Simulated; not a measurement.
# HfB2/SiC/Cd: conductance for both polarities

Wanted: the change of resistance of HfB2/SiC/Cd with the barrier's polarity. The lower electrode is HfB2 AlB2(0001), the upper one Cd hcp(0001); the barrier is SiC wurtzite(0001) (whole bilayers). In the first transport cell, after relaxation, the nearest pair of electrode and barrier is Hf–C at 2.51 Å, at a slant, at the lower face and Cd–Si at 3.13 Å, at a slant, at the upper one. All share a net of side 3.15 Å, which strains the lower electrode by +0.0 %, the upper one by +4.0 % and the barrier by +1.9 %, against typed lattice constants near PBE's. The first steps treat the bulk electrodes alone.

Calculated with an electronic-structure code; PBE DFT, plane waves, PAW files, in the first sound run; inputs show where later runs differ.

**1. The starting structure**

The structure is hexagonal, space group P6/mmm (No. 191). Conventional cell: a = 3.150 Å, b = 3.150 Å, c = 3.490 Å, α = 90.00°, β = 90.00°, γ = 120.00°. Nearest to Hf lie 12 B at 2.52 Å. Nearest to B lie 3 B at 1.82 Å and 6 Hf at 2.52 Å. Farther neighbours are not listed.

**2. The strained electrode, 3 atoms, electrode HfB2 AlB2(0001)**

The electrode is held to the junction's net and relaxed along the normal; its spacing is used for the ideal lead layers.

File input.yaml:

```yaml
crystal:
  lattice:
    - [3.15, 0.0, 0.0]
    - [-1.575, 2.7279800219, 0.0]
    - [0.0, 0.0, 3.49]
  atoms:
    - { symbol: Hf, position: [0.0, 0.0, 0.0] }
    - { symbol: B, position: [0.3333333333, 0.6666666667, 0.5] }
    - { symbol: B, position: [0.6666666667, 0.3333333333, 0.5] }
kpoints:
  mp_grid: { grid: [12, 12, 9] }
scf:
  occupations: { method: fermi_dirac, width: 0.1 }
  max_iter: 150
hamiltonian:
  xc: pbe
relax:
  f_tol: 0.01
  max_steps: 40
  cell: { fix: [a, b, angles] }
```

Launch:

```console
$ dft run input.yaml --threads 4 --pin off --max-ram 12288MiB --backend cpu --events-out ev --progress --plain --runs-dir out
```

Numbers of over 12 decimals in the logs are rounded to 6 here.

The program printed:

```text
Engine: dft, aarch64-unknown-linux-gnu
Pseudopotentials: kind: paw
Pseudopotential: Hf, paw, valence charge 26, recommended cutoff 420 eV (normal), Hf.paw
Pseudopotential: B, paw, valence charge 3, recommended cutoff 420 eV (normal), B.paw
Functional definition: PBE
  parameter kappa = 0.804
  parameter beta = 0.066725
  exchange = pbe_x(kappa = kappa, mu = beta*pi^2/3)
  correlation = pbe_c(beta = beta)
Crystal: 3 atoms, lattice volume = 29.990 Å³
Basis set: ecut = 420 eV, 563 PW (Γ), exchange–correlation on 48×48×48 points (8 copies of the dense FFT grid, shifted against one another)
Bands: 20, of which v1, the nominal top of the filled ones, is band 16 counted from 1 (15 counted from 0)
Symmetry: 24 space group operations
Space group: P6/mmm (ITA 191), of the structure as read, at distance tolerance 3.1e-5 Å
k-points: 95 of 1296
Non-local potential: Hf, projectors of the file, l = 0: 3, l = 1: 2, l = 2: 2, l = 3: 3
Non-local potential: B, projectors of the file, l = 0: 2, l = 1: 2, l = 2: 1
PAW form: soft (Blöchl's): semilocal exchange-correlation on the pseudo side does not see the compensation charge
PAW one-centre angular grid: Hf, 590 points (default); XC on 64 Gauss nodes
PAW one-centre angular grid: B, 110 points (default); XC on 64 Gauss nodes
Initial density: superposition of atomic densities (neutral atoms: chi_scale 0, normalization atom), corrected by the library's trained network
Initial wavefunctions: pseudopotential atomic-orbital guess
Functional: x = pbe(κ = 0.804, μ = 0.219515), c = pbe(β = 0.066725)
SCF iter   1: F=—  HF=-16036.221709 eV  |F-HF|=—  |Δ(HF+E_count)|=         —  Δρ=1.76e-3  dr2=1.39e-3  ethr=1.77e-3  ⟨swp⟩=4.0  Hψ=7370  notcnv=0
preconditioner: auto → none  [metal: Δε(μ)=0.162 eV  Ē_g=17.427 eV  σ=0.100 eV  W_gap=0.38  n_scr=8 (ndim 8)  ℏωp=37.1 eV  f_vac=0.000  D(μ)=0.22/eV (n_scr^D=0)  sad-step TF]
SCF iter   2: F=—  HF=-16036.221406 eV  |F-HF|=—  |Δ(HF+E_count)|=   3.03e-4  Δρ=1.02e-3  dr2=5.61e-4  ethr=4.34e-6  ⟨swp⟩=2.0  Hψ=3290  notcnv=0
SCF iter   3: F=—  HF=-16036.221294 eV  |F-HF|=—  |Δ(HF+E_count)|=   1.11e-4  Δρ=5.23e-4  dr2=1.31e-4  ethr=1.75e-6  ⟨swp⟩=2.0  Hψ=3039  notcnv=0
SCF iter   4: F=—  HF=-16036.221222 eV  |F-HF|=—  |Δ(HF+E_count)|=   7.20e-5  Δρ=6.53e-5  dr2=1.52e-6  ethr=4.10e-7  ⟨swp⟩=2.0  Hψ=3424  notcnv=0
SCF iter   5: F=—  HF=-16036.221241 eV  |F-HF|=—  |Δ(HF+E_count)|=   1.85e-5  Δρ=1.65e-5  dr2=5.39e-8  ethr=4.76e-9  ⟨swp⟩=2.0  Hψ=3074  notcnv=0
SCF iter   6: F=-16036.221241 eV  HF=-16036.221241 eV  |F-HF|=3.99e-9  |Δ(HF+E_count)|=   6.04e-9  Δρ=4.04e-6  dr2=5.33e-9  ethr=1.68e-10  ⟨swp⟩=2.7  Hψ=7256  notcnv=0
SCF 1 converged in 6 iterations: F = -16036.221241 eV  dr2 = 5.33e-9
  greatest PAW one-centre occupation: 0.998 electrons in one spin orbital (limit 2), on the Hf atom at site 0 (counted from 0), in its partial waves of l = 0
relax step   1: F+E_penalty+E_count = -16036.22124090 eV  Δ(F+E_penalty+E_count) = +0.000e0 eV  max|allowed force component| = 3.701e-17 eV/Å  Δτ_max = 0.0000 Å  P = -0.962 GPa  Ω = 29.990 Å³  fix = [a, b, alpha, beta, gamma]  reactions: a -1.139, b -1.139 GPa  (6 SCF iters, dr2 threshold 1.00e-7 eV, accepted)
Crystal: 3 atoms, lattice volume = 29.918 Å³
Initial density: handed on by an earlier stage of this run
Initial wavefunctions: those handed on with the density
iter 1 solved again at ethr=7.42e-8 eV; its pass at ethr=3.10e-3 eV (dr2=2.37e-5 eV) is discarded
SCF iter   1: F=—  HF=-16036.221343 eV  |F-HF|=—  |Δ(HF+E_count)|=         —  Δρ=2.69e-4  dr2=2.70e-5  ethr=7.42e-8  ⟨swp⟩=2.2  Hψ=10232  notcnv=0
preconditioner: auto → none  [metal: Δε(μ)=0.164 eV  Ē_g=17.439 eV  σ=0.100 eV  W_gap=0.38  n_scr=8 (ndim 8)  ℏωp=37.2 eV  f_vac=0.000  D(μ)=0.22/eV (n_scr^D=0)]
SCF iter   2: F=—  HF=-16036.221354 eV  |F-HF|=—  |Δ(HF+E_count)|=   1.12e-5  Δρ=1.16e-4  dr2=4.49e-6  ethr=7.42e-8  ⟨swp⟩=2.0  Hψ=3391  notcnv=0
SCF iter   3: F=—  HF=-16036.221352 eV  |F-HF|=—  |Δ(HF+E_count)|=   1.24e-6  Δρ=5.71e-5  dr2=4.43e-7  ethr=1.40e-8  ⟨swp⟩=2.0  Hψ=3050  notcnv=0
SCF iter   4: F=-16036.221352 eV  HF=-16036.221352 eV  |F-HF|=2.66e-8  |Δ(HF+E_count)|=   1.42e-8  Δρ=2.00e-5  dr2=6.04e-8  ethr=9.37e-10  ⟨swp⟩=4.2  Hψ=6925  notcnv=0
SCF 2 converged in 4 iterations: F = -16036.221352 eV  dr2 = 6.04e-8
relax step   2: F+E_penalty+E_count = -16036.22135243 eV  Δ(F+E_penalty+E_count) = -1.115e-4 eV  max|allowed force component| = 3.701e-16 eV/Å  Δτ_max = 0.0000 Å  P = -0.414 GPa  Ω = 29.918 Å³  energy of the carried Pulay correction = +8.008e-5 eV  fix = [a, b, alpha, beta, gamma]  reactions: a -0.855, b -0.855 GPa  (4 SCF iters, dr2 threshold 3.00e-7 eV, accepted)
Crystal: 3 atoms, lattice volume = 29.949 Å³
iter 1 solved again at ethr=1.18e-8 eV; its pass at ethr=3.10e-3 eV (dr2=3.78e-6 eV) is discarded
SCF iter   1: F=—  HF=-16036.221347 eV  |F-HF|=—  |Δ(HF+E_count)|=         —  Δρ=1.04e-4  dr2=4.42e-6  ethr=1.18e-8  ⟨swp⟩=2.3  Hψ=10283  notcnv=0
preconditioner: auto → none  [metal: Δε(μ)=0.161 eV  Ē_g=17.440 eV  σ=0.100 eV  W_gap=0.38  n_scr=8 (ndim 8)  ℏωp=37.2 eV  f_vac=0.000  D(μ)=0.22/eV (n_scr^D=0)]
SCF iter   2: F=—  HF=-16036.221364 eV  |F-HF|=—  |Δ(HF+E_count)|=   1.68e-5  Δρ=4.44e-5  dr2=7.76e-7  ethr=1.18e-8  ⟨swp⟩=2.0  Hψ=3425  notcnv=0
SCF iter   3: F=-16036.221363 eV  HF=-16036.221363 eV  |F-HF|=3.07e-8  |Δ(HF+E_count)|=   2.58e-7  Δρ=2.12e-5  dr2=6.51e-8  ethr=9.37e-10  ⟨swp⟩=4.3  Hψ=6900  notcnv=0
SCF 3 converged in 3 iterations: F = -16036.221363 eV  dr2 = 6.51e-8
relax step   3: F+E_penalty+E_count = -16036.22136332 eV  Δ(F+E_penalty+E_count) = -1.088e-5 eV  max|allowed force component| = 3.793e-16 eV/Å  Δτ_max = 0.0000 Å  P = -0.653 GPa  Ω = 29.949 Å³  energy of the carried Pulay correction = +4.516e-5 eV  fix = [a, b, alpha, beta, gamma]  reactions: a -0.979, b -0.979 GPa  (3 SCF iters, dr2 threshold 3.00e-7 eV, accepted)
Initial wavefunctions: pseudopotential atomic-orbital guess (no wavefunctions were taken with the density)
iter 1 solved again at ethr=5.59e-9 eV; its pass at ethr=3.10e-3 eV (dr2=1.79e-6 eV) is discarded
SCF iter   1: F=—  HF=-16036.221296 eV  |F-HF|=—  |Δ(HF+E_count)|=         —  Δρ=2.13e-5  dr2=6.59e-8  ethr=5.59e-9  ⟨swp⟩=3.7  Hψ=13517  notcnv=0
preconditioner: auto → none  [metal: Δε(μ)=0.161 eV  Ē_g=17.439 eV  σ=0.100 eV  W_gap=0.38  n_scr=8 (ndim 8)  ℏωp=37.2 eV  f_vac=0.000  D(μ)=0.22/eV (n_scr^D=0)]
SCF iter   2: F=—  HF=-16036.221314 eV  |F-HF|=—  |Δ(HF+E_count)|=   1.81e-5  Δρ=1.00e-5  dr2=1.81e-8  ethr=2.06e-10  ⟨swp⟩=2.0  Hψ=3423  notcnv=0
SCF iter   3: F=—  HF=-16036.221314 eV  |F-HF|=—  |Δ(HF+E_count)|=  9.30e-10  Δρ=4.48e-6  dr2=3.75e-9  ethr=5.65e-11  ⟨swp⟩=2.0  Hψ=3214  notcnv=0
SCF iter   4: F=—  HF=-16036.221314 eV  |F-HF|=—  |Δ(HF+E_count)|=  6.97e-10  Δρ=7.26e-7  dr2=6.46e-11  ethr=1.17e-11  ⟨swp⟩=2.0  Hψ=3422  notcnv=0
SCF iter   5: F=-16036.221314 eV  HF=-16036.221314 eV  |F-HF|=2.18e-11  |Δ(HF+E_count)|=  2.91e-11  Δρ=2.39e-7  dr2=1.70e-11  ethr=1.00e-12  ⟨swp⟩=5.6  Hψ=8846  notcnv=0
SCF 4 converged in 5 iterations: F = -16036.221314 eV  dr2 = 1.70e-11
relax step   4: F+E_penalty+E_count = -16036.22131426 eV  Δ(F+E_penalty+E_count) = +4.906e-5 eV  max|allowed force component| = 3.793e-16 eV/Å  Δτ_max = 0.0000 Å  P = -0.655 GPa  Ω = 29.949 Å³  fix = [a, b, alpha, beta, gamma]  reactions: a -0.980, b -0.980 GPa  stress off target by 4.36e-3 GPa on what of the cell is left free  SCF on the basis re-selected at this cell (its energy is not comparable with the rows above)  (5 SCF iters)
basis re-selected at this cell: Δ(F+E_penalty+E_count) = +4.906e-5 eV, ΔP = -0.002 GPa vs the last step (what re-selecting the basis moved, of the pressure what is left beyond the Pulay correction that the steps carried, after the strain that the cell walked since its last selection, with what the two solves' SCF thresholds leave and, on support functions, any second-order correction that the steps lacked; it is no m [...]
SCF converged after 5 iterations
Free energy (F): -16036.221314 eV
Harris-Foulkes:  -16036.221314 eV  (|F-HF|=2.18e-11)
Internal energy: -16036.213710 eV  (E = F + TS)
E sigma→0 (E₀):  -16036.217512 eV
Entropy (-TS):   -0.007604 eV (-2.535 meV/atom)
Fermi energy:    20.422213 eV
--- Per-component energies (eV) ---
  E_band       = 122.994205
  E_kinetic    = 525.165461
  E_local      = -5295.998200  (includes V_loc(G=0)·N_el)
  E_nonlocal   = -1221.922815
  E_hartree    = 2522.548950
  E_xc         = -366.763995
  E_vxc        = -345.976589  (∫ρ·V_xc dr)
  E_paw        = -7085.296741  (= ΣΔE_a)
  E_vpaw       = 1416.628502  (= ΣTr[D̂ρ^β])
  E_aug_tail   = -0.000007  (compensation charges beyond the density's cutoff)
  E_ewald      = -5113.946363
  E_smearing   = -0.007604  (= −TS)
  E_closure    = -0.000000  (closes the sum)
  Σ components = -16036.221314   (vs F -16036.221314, Δ=0.00e0)
--- Forces (eV/Å), atoms counted from 1 ---
  atom   1  Hf     0.00000000     0.00000000     0.00000000
  atom   2  B     -0.00000000    -0.00000000    -0.00000000
  atom   3  B      0.00000000     0.00000000     0.00000000
  max |Σ_I F_I| component: 3.70e-17 eV/Å
--- Stress (GPa, compression-positive) ---
       -0.980466      -0.000000       0.000000
       -0.000000      -0.980466       0.000000
        0.000000       0.000000      -0.004362
  P = ⅓ Tr σ = -0.6551 GPa (-6.551 kbar)
--- Relaxed structure (3 steps of the walk, 3 accepted, 1 SCFs on fresh bases) ---
  F+E_penalty+E_count = -16036.22131426 eV   max|allowed force component| = 3.793e-16 eV/Å   (the final SCF, on the basis selected at the relaxed cell)
  cell:  # Å, volume = 29.9495 Å³
    - [3.150000, 0, 0]
    - [-1.575000, 2.727980, 0]
    - [0, 0, 3.485281]
  atoms:
    - { symbol: Hf, position: [0, 0, 0] }
    - { symbol: B, position: [0.333333, 0.666667, 0.500000] }
    - { symbol: B, position: [0.666667, 0.333333, 0.500000] }
```

Wall time 2.9 s (4 threads of Arm Neoverse V1, shared host); peak memory 0.37 GiB; 10 s of CPU time.

Relaxation path:

| step | energy less that of the first step (eV) | largest force component (eV/Å) | pressure (GPa) | volume (Å³) |
| --- | --- | --- | --- | --- |
| 1 | 0.0000 | 0.0000 | -0.96 | 29.99 |
| 2 | -0.0001 | 0.0000 | -0.41 | 29.92 |
| 3 | -0.0001 | 0.0000 | -0.65 | 29.95 |
| 4* | -0.0001 | 0.0000 | -0.66 | 29.95 |

Relaxation steps marked * repeat the geometry before them on a plane-wave basis chosen anew for their cell, so energy and pressure can jump there.

Forces are held to the 24 operations that the run works with; a distortion that breaks them can't arise in this run.

| conventional cell, symmetrised | before | after | change |
| --- | --- | --- | --- |
| a (Å) | 3.150 | 3.150 | -0.0 % |
| b (Å) | 3.150 | 3.150 | -0.0 % |
| c (Å) | 3.490 | 3.485 | -0.1 % |
| volume (Å³/atom) | 10.00 | 9.98 | -0.1 % |

Final coordinates:

```
Hf B
1.0
     3.15000    0.00000    0.00000
    -1.57500    2.72798    0.00000
     0.00000    0.00000    3.48528
Hf B
1 2
Direct
  0.00000 0.00000 0.00000
  0.33333 0.66667 0.50000
  0.66667 0.33333 0.50000
```

Numbers from this step:

* free energy: -16036.2213 eV
* Fermi energy: 20.42 eV
* pressure: -0.6551 GPa

**3. Layer spacing of the electrode, 2 atoms, electrode Cd hcp(0001)**

System of this step: Cd. The structure is hexagonal, space group P6_3/mmc (No. 194). Conventional cell: a = 3.150 Å, b = 3.150 Å, c = 5.542 Å, α = 90.00°, β = 90.00°, γ = 120.00°. Cd has 12 Cd at 3.15 to 3.31 Å nearest.

The electrode is held to the junction's net and relaxed along the normal; its spacing is used for the ideal lead layers.

input.yaml, the sections that differ from step 2:

```yaml
crystal:
  lattice:
    - [3.15, 0.0, 0.0]
    - [-1.575, 2.7279800219, 0.0]
    - [0.0, 0.0, 5.541980198]
  atoms:
    - { symbol: Cd, position: [0.0, 0.0, 0.0] }
    - { symbol: Cd, position: [0.3333333333, 0.6666666667, 0.5] }
kpoints:
  mp_grid: { grid: [12, 12, 6] }
# scf, hamiltonian, relax: as in step 2
```

The program printed:

```text
[...]
Crystal: 2 atoms, lattice volume = 47.623 Å³
Basis set: ecut = 420 eV, 919 PW (Γ), exchange–correlation on 48×48×80 points (8 copies of the dense FFT grid, shifted against one another)
Bands: 24, of which v1, the nominal top of the filled ones, is band 20 counted from 1 (19 counted from 0)
Symmetry: 24 space group operations
[...]
k-points: 76 of 864
[...]
SCF iter   1: F=—  HF=-16508.879116 eV  |F-HF|=—  |Δ(HF+E_count)|=         —  Δρ=5.30e-4  dr2=7.46e-5  ethr=1.77e-3  ⟨swp⟩=5.5  Hψ=6989  notcnv=0
[...]
SCF iter   6: F=-16508.879747 eV  HF=-16508.879747 eV  |F-HF|=3.35e-10  |Δ(HF+E_count)|=   1.32e-8  Δρ=2.17e-6  dr2=1.95e-9  ethr=7.20e-11  ⟨swp⟩=1.9  Hψ=5619  notcnv=0
SCF 1 converged in 6 iterations: F = -16508.879747 eV  dr2 = 1.95e-9
[...]
relax step   1: F+E_penalty+E_count = -16508.87974690 eV  Δ(F+E_penalty+E_count) = +0.000e0 eV  max|allowed force component| = 4.163e-17 eV/Å  Δτ_max = 0.0000 Å  P = -1.574 GPa  Ω = 47.623 Å³  fix = [a, b, alpha, beta, gamma]  reactions: a -1.785, b -1.785 GPa  (6 SCF iters, dr2 threshold 1.00e-7 eV, accepted)
Crystal: 2 atoms, lattice volume = 47.089 Å³
Basis set: ecut = 420 eV, 895 PW (Γ), exchange–correlation on 48×48×80 points (8 copies of the dense FFT grid, shifted against one another)
[...]
SCF iter   5: F=-16508.883817 eV  HF=-16508.883817 eV  |F-HF|=1.10e-9  |Δ(HF+E_count)|=   4.34e-8  Δρ=6.18e-6  dr2=1.24e-8  ethr=5.00e-10  ⟨swp⟩=4.0  Hψ=5956  notcnv=0
SCF 2 converged in 5 iterations: F = -16508.883817 eV  dr2 = 1.24e-8
relax step   2: F+E_penalty+E_count = -16508.88381681 eV  Δ(F+E_penalty+E_count) = -4.070e-3 eV  max|allowed force component| = 1.781e-16 eV/Å  Δτ_max = 0.0000 Å  P = -1.245 GPa  Ω = 47.089 Å³  energy of the carried Pulay correction = +1.970e-4 eV  fix = [a, b, alpha, beta, gamma]  reactions: a -1.288, b -1.288 GPa  (5 SCF iters, dr2 threshold 2.00e-7 eV, accepted)
Crystal: 2 atoms, lattice volume = 44.767 Å³
Basis set: ecut = 420 eV, 881 PW (Γ), exchange–correlation on 48×48×80 points (8 copies of the dense FFT grid, shifted against one another)
[...]
SCF iter   6: F=-16508.894347 eV  HF=-16508.894347 eV  |F-HF|=2.91e-11  |Δ(HF+E_count)|=   2.28e-8  Δρ=4.08e-6  dr2=7.61e-9  ethr=5.00e-10  ⟨swp⟩=4.0  Hψ=5337  notcnv=0
SCF 3 converged in 6 iterations: F = -16508.894347 eV  dr2 = 7.61e-9
relax step   3: F+E_penalty+E_count = -16508.89434713 eV  Δ(F+E_penalty+E_count) = -1.053e-2 eV  max|allowed force component| = 1.064e-16 eV/Å  Δτ_max = 0.0000 Å  P = +0.564 GPa  Ω = 44.767 Å³  energy of the carried Pulay correction = +1.096e-3 eV  fix = [a, b, alpha, beta, gamma]  reactions: a +0.655, b +0.655 GPa  (6 SCF iters, dr2 threshold 2.00e-7 eV, accepted)
[...]
relax step   4: F+E_penalty+E_count = -16508.89418589 eV  Δ(F+E_penalty+E_count) = +1.612e-4 eV  max|allowed force component| = 7.401e-17 eV/Å  Δτ_max = 0.0000 Å  P = +0.046 GPa  Ω = 45.342 Å³  energy of the carried Pulay correction = +8.664e-4 eV  fix = [a, b, alpha, beta, gamma]  reactions: a +0.229, b +0.229 GPa  (5 SCF iters, dr2 threshold 2.00e-7 eV, accepted)
[...]
relax step   5: F+E_penalty+E_count = -16508.89457372 eV  Δ(F+E_penalty+E_count) = -3.878e-4 eV  max|allowed force component| = 9.252e-17 eV/Å  Δτ_max = 0.0000 Å  P = +0.278 GPa  Ω = 45.077 Å³  energy of the carried Pulay correction = +9.717e-4 eV  fix = [a, b, alpha, beta, gamma]  reactions: a +0.425, b +0.425 GPa  (4 SCF iters, dr2 threshold 2.00e-7 eV, accepted)
Basis set: ecut = 420 eV, 881 PW (Γ), exchange–correlation on 48×48×72 points (8 copies of the dense FFT grid, shifted against one another)
[...]
SCF iter   6: F=-16508.893631 eV  HF=-16508.893631 eV  |F-HF|=3.64e-12  |Δ(HF+E_count)|=  3.27e-11  Δρ=1.12e-7  dr2=4.77e-12  ethr=1.00e-12  ⟨swp⟩=5.0  Hψ=7674  notcnv=0
SCF 6 converged in 6 iterations: F = -16508.893631 eV  dr2 = 4.77e-12
relax step   6: F+E_penalty+E_count = -16508.89363107 eV  Δ(F+E_penalty+E_count) = +9.427e-4 eV  max|allowed force component| = 6.751e-17 eV/Å  Δτ_max = 0.0000 Å  P = +0.274 GPa  Ω = 45.077 Å³  fix = [a, b, alpha, beta, gamma]  reactions: a +0.423, b +0.423 GPa  stress off target by 2.62e-2 GPa on what of the cell is left free  SCF on the basis re-selected at this cell (its energy is not comparable with the rows above)  (6 SCF iters)
[...]
SCF converged after 6 iterations
Free energy (F): -16508.893631 eV
[...]
Internal energy: -16508.868333 eV  (E = F + TS)
E sigma→0 (E₀):  -16508.880982 eV
Entropy (-TS):   -0.025298 eV (-12.649 meV/atom)
Fermi energy:    13.971524 eV
[...]
--- Stress (GPa, compression-positive) ---
        0.423456      -0.000000       0.000000
       -0.000000       0.423456       0.000000
        0.000000       0.000000      -0.026228
  P = ⅓ Tr σ = 0.2736 GPa (2.736 kbar)
--- Relaxed structure (5 steps of the walk, 5 accepted, 1 SCFs on fresh bases) ---
[...]
cell:  # Å, volume = 45.0770 Å³
    - [3.150000, 0, 0]
    - [-1.575000, 2.727980, 0]
    - [0, 0, 5.245700]
  atoms:
    - { symbol: Cd, position: [9.25185853962003e-18, -5.08852219630634e-17, 0] }
    - { symbol: Cd, position: [0.333333, 0.666667, 0.5] }
```

Run time: 5 s. Hardware: 4 threads; peak memory 0.38 GiB; 19 s of CPU time.

Step by step:

| step | energy less that of the first step (eV) | largest force component (eV/Å) | pressure (GPa) | volume (Å³) |
| --- | --- | --- | --- | --- |
| 1 | 0.0000 | 0.0000 | -1.57 | 47.62 |
| 2 | -0.0041 | 0.0000 | -1.25 | 47.09 |
| 3 | -0.0146 | 0.0000 | 0.56 | 44.77 |
| 4 | -0.0144 | 0.0000 | 0.05 | 45.34 |
| 5 | -0.0148 | 0.0000 | 0.28 | 45.08 |
| 6* | -0.0139 | 0.0000 | 0.27 | 45.08 |

Relaxation steps marked * repeat the geometry before them on a plane-wave basis chosen anew for their cell, so energy and pressure can jump there.

Forces are held to the 24 operations that the run works with; a distortion that breaks them can't arise in this run.

| conventional cell, symmetrised | before | after | change |
| --- | --- | --- | --- |
| a (Å) | 3.150 | 3.150 | -0.0 % |
| b (Å) | 3.150 | 3.150 | -0.0 % |
| c (Å) | 5.542 | 5.246 | -5.3 % |
| volume (Å³/atom) | 23.81 | 22.54 | -5.3 % |

Final coordinates:

```xyz
2
Lattice="3.1500 0.0000 0.0000 -1.5750 2.7280 0.0000 0.0000 0.0000 5.2457" Properties=species:S:1:pos:R:3 pbc="T T T"
Cd    0.0000    0.0000    0.0000
Cd    0.0000    1.8187    2.6229
```

This step gave:

* free energy: -16508.8936 eV
* Fermi energy: 13.97 eV
* pressure: 0.2736 GPa

(Continued in part 2 of 6.)

[Logs are printed without paths, hosts, clocks, repeated set-up lines and the standing remarks that a program may print on its own settings, such as how far it seeks lower states.]

[Hosts, paths, dates, database ids (printed as entryN), source tags and the programs' standing remarks are cut or masked in the printed files.]
